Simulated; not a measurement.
# What other settings do to the phonons of HfSi (model cell, started as NiAs type)

Aim: a phonon run on HfSi (model cell, started as NiAs type) at the usual settings, then tests of other inputs against it.

Main program and level: unnamed code; DFT PBE, scalar-relativistic, plane waves, PAW.

Report form: the programs' logs are mostly left out.

The structure was built from a prototype and need not be the compound's stable phase.

## (1) Starting point

Symmetry: P6_3/mmc, No. 194, hexagonal system. Conventional cell: a = 3.739 Å, b = 3.739 Å, c = 6.649 Å, α = 90.00°, β = 90.00°, γ = 120.00°. Nearest to Hf lie 6 Si at 2.72 Å. Nearest to Si lie 6 Hf at 2.72 Å. Farther neighbours are not listed.

## (2) Linear response at the zone centre

The cell comes from relaxations at this level that are not shown. The zone centre comes first: it holds the modes that light can see, as far as symmetry allows. No field response is asked, since the mesh shows no gap.

File input.yaml:

```yaml
crystal:
  lattice:
    - [3.7389488767, 2.958e-06, 0.0]
    - [-1.869477, 3.2380232317, 0.0]
    - [0.0, 0.0, 6.6494241511]
  atoms:
    - { symbol: Hf, position: [0.0, 0.0, 0.0] }
    - { symbol: Hf, position: [0.0, 0.0, 0.5] }
    - { symbol: Si, position: [0.3333333333, 0.6666666667, 0.25] }
    - { symbol: Si, position: [0.6666666667, 0.3333333333, 0.75] }
kpoints:
  mp_grid: { grid: [12, 12, 6] }
hamiltonian:
  xc: pbe
scf:
  occupations: { method: methfessel_paxton, width: 0.15 }
output:
  eigenvalues: true
phonons:
  method: dfpt
```

On the command line:

```console
$ dft run input.yaml --threads 4 --pin off --max-ram 7168MiB --backend cpu --events-out ev --progress --plain --runs-dir out
```

Wall time 2.1 min (4 threads of Arm Neoverse V1, shared host); peak memory 2.3 GiB; 7.9 min of CPU time.

This step gave:

```
volume per atom                                         : 20.13 Å³
gap on the k-mesh                                       : 0 eV
sum-rule residual before enforcement                    : 4.19e-5 eV/Å²
point group                                             : 6/mmm
highest optical mode at the zone centre (no LO-TO term) : 352.2 cm⁻¹
lowest optical zone-centre mode                         : 106.8 cm⁻¹
```

Patterns of degenerate modes are one choice out of their space. Modes at Γ, with each element's share of the kinetic energy:

```csv
mode,frequency (cm⁻¹),symmetry,Hf %,Si %
1,0.0,acoustic,86,14
2,0.0,acoustic,86,14
3,0.0,acoustic,86,14
4,106.8,E2u,100,0
5,106.8,E2u,100,0
6,150.6,B2u,100,0
7,257.8,E1u,14,86
8,257.8,E1u,14,86
9,263.3,E2g,0,100
10,263.3,E2g,0,100
11,340.4,A2u,14,86
12,352.2,B1g,0,100
```

Displacements in mode 4 (106.8 cm⁻¹), the largest set to 1:
```
Hf1 -1.00  0.00  0.00
Hf2  1.00  0.00  0.00
Si3  0.00  0.00  0.00
Si4  0.00  0.00  0.00
```

Displacements in mode 7 (257.8 cm⁻¹), the largest set to 1:
```
Hf1 -0.04 -0.16  0.00
Hf2 -0.04 -0.16  0.00
Si3  0.27  1.00  0.00
Si4  0.27  1.00  0.00
```

Before it was imposed, the acoustic sum rule was missed by 4.2e-5 eV/Å². Small misses are needed for a sound result but don't prove that mesh and cutoff are converged. The lowest optical mode is real, 107 cm⁻¹.

## (3) Response at finite wavevector

The mesh has a single point along some directions, so zone-edge points there are not solved. Linear response on a 2×2×1 q mesh gives force constants as far as a supercell of that size would.

Edit input.yaml of step 2 so:

```diff
@@ -20 +20,9 @@
   method: dfpt
+  qmesh: [2, 2, 1]
+  temperatures: { t_max: 1000, t_step: 50 }
+  qpath:
+    path:
+      - [[0.0, 0.0, 0.0], [0.5, 0.0, 0.0], [0.33333333, 0.33333333, 0.0], [0.0, 0.0, 0.0], [0.0, 0.0, 0.5], [0.5, 0.0, 0.5], [0.33333333, 0.33333333, 0.5], [0.0, 0.0, 0.5]]
+      - [[0.5, 0.0, 0.5], [0.5, 0.0, 0.0]]
+      - [[0.33333333, 0.33333333, 0.5], [0.33333333, 0.33333333, 0.0]]
+    npoints: 10
```

Wall time 5.1 min (4 threads); peak memory 3.1 GiB; 20 min of CPU time.

This step gave:

```
sum-rule residual before enforcement                          : 6.59e-6 eV/Å²
lowest mode on the q mesh (acoustic modes at Γ apart)         : 73.2 cm⁻¹
highest frequency at a solved wavevector (no LO-TO term at Γ) : 352.2 cm⁻¹
```

Frequencies (cm⁻¹) solved at each irreducible wavevector; negative means imaginary. Frequencies by wavevector, by row:

```
q in reciprocal lattice units  star  mode 1  mode 2  mode 3  mode 4  mode 10  mode 11  mode 12
                        0 0 0     1       0       0       0   106.8    263.3    340.4    352.2
                     0 -0.5 0     3    73.2    93.7    94.5   104.7    305.5      317    350.5
```

Symmetry leaves 2 wavevectors to solve. The lowest mode among them, the acoustic zeros apart, lies at q = (0, -0.5, 0) and is real, 73.2 cm⁻¹.

## (4) Test: a path without a q mesh

The change under test: a path without a q mesh. Against the base run the input also has a cap on SCF iterations.

input.yaml, the sections that differ from step 3:

```yaml
scf:
  occupations: { method: methfessel_paxton, width: 0.15 }
  max_iter: 100
phonons:
  method: dfpt
  qpath: { path: [[0, 0, 0], [0.5, 0, 0]], npoints: 10 }
# crystal, kpoints, hamiltonian, output: as in step 3
```

Run time: 0.01 s. Hardware: 4 threads; peak memory 0.16 GiB.

The input was rejected at the start.

The program's message: “Error: invalid value for `phonons.qpath`: set with method: dfpt but no qmesh — the dispersion is interpolated from the force constants that qmesh's solves give; without qmesh the run has at most the z …”

The fault put into the input: a path without a q mesh.

## (5) Test: Fermi-Dirac smearing 0.25 eV

The change under test: Fermi-Dirac smearing 0.25 eV. Smearing changes how the states near the Fermi level or the gap screen a displacement.

input.yaml, the sections that differ from step 4:

```yaml
scf:
  occupations: { method: fermi_dirac, width: 0.25 }
phonons:
  method: dfpt
  qmesh: [2, 2, 1]
  temperatures: { t_max: 1000, t_step: 50 }
  qpath:
    path:
      - [[0.0, 0.0, 0.0], [0.5, 0.0, 0.0], [0.33333333, 0.33333333, 0.0], [0.0, 0.0, 0.0], [0.0, 0.0, 0.5], [0.5, 0.0, 0.5], [0.33333333, 0.33333333, 0.5], [0.0, 0.0, 0.5]]
      - [[0.5, 0.0, 0.5], [0.5, 0.0, 0.0]]
      - [[0.33333333, 0.33333333, 0.5], [0.33333333, 0.33333333, 0.0]]
    npoints: 10
# crystal, kpoints, hamiltonian, output: as in step 4
```

The job ended after 78 s (4 threads; peak memory 2.7 GiB).

The run was cut off at the time limit after its SCF cycle had converged; no result of it is taken.

The program's message: “Warning: RAYON”

## (6) Test: Methfessel-Paxton smearing 0.05 eV

The change under test: Methfessel-Paxton smearing 0.05 eV. Smearing changes how the states near the Fermi level or the gap screen a displacement.

Edit input.yaml of step 5 so:

```diff
@@ -15,3 +15,3 @@
 scf:
-  occupations: { method: fermi_dirac, width: 0.25 }
+  occupations: { method: methfessel_paxton, width: 0.05 }
 output:
```

It took 78 s on 4 threads; peak memory 2.5 GiB.

The run was cut off at the time limit after its SCF cycle had converged; no result of it is taken.

The program's message: “Warning: RAYON”

## (7) Results

```
highest optical mode at the zone centre (no LO-TO term), base : 352 cm⁻¹
lowest optical zone-centre mode, base                         : 107 cm⁻¹
```

What this shows: With a path without a q mesh the run was refused at the start: a path without a q mesh. With Fermi-Dirac smearing 0.25 eV the run was stopped at its time limit after 78 s, which says nothing on the setting. With Methfessel-Paxton smearing 0.05 eV the run was stopped at its time limit after 78 s, which says nothing on the setting. The q mesh is too sparse to interpolate, so only the solved wavevectors are given. With no gap, or one that is small against the smearing, the frequencies hang on the k mesh and the smearing, most of all near Kohn anomalies. Spin-orbit coupling is left out, which can matter for the heavy elements here. The starting cell was built on a prototype and not taken from a measurement, so the phase need not exist. These are harmonic frequencies at zero temperature: anharmonic shifts, linewidths and thermal expansion are left out.

[Logs are printed without paths, hosts, clocks, repeated set-up lines and the standing remarks that a program may print on its own settings, such as how far it seeks lower states.]

[Hosts, paths, dates, database ids (printed as entryN), source tags and the programs' standing remarks are cut or masked in the printed files.]
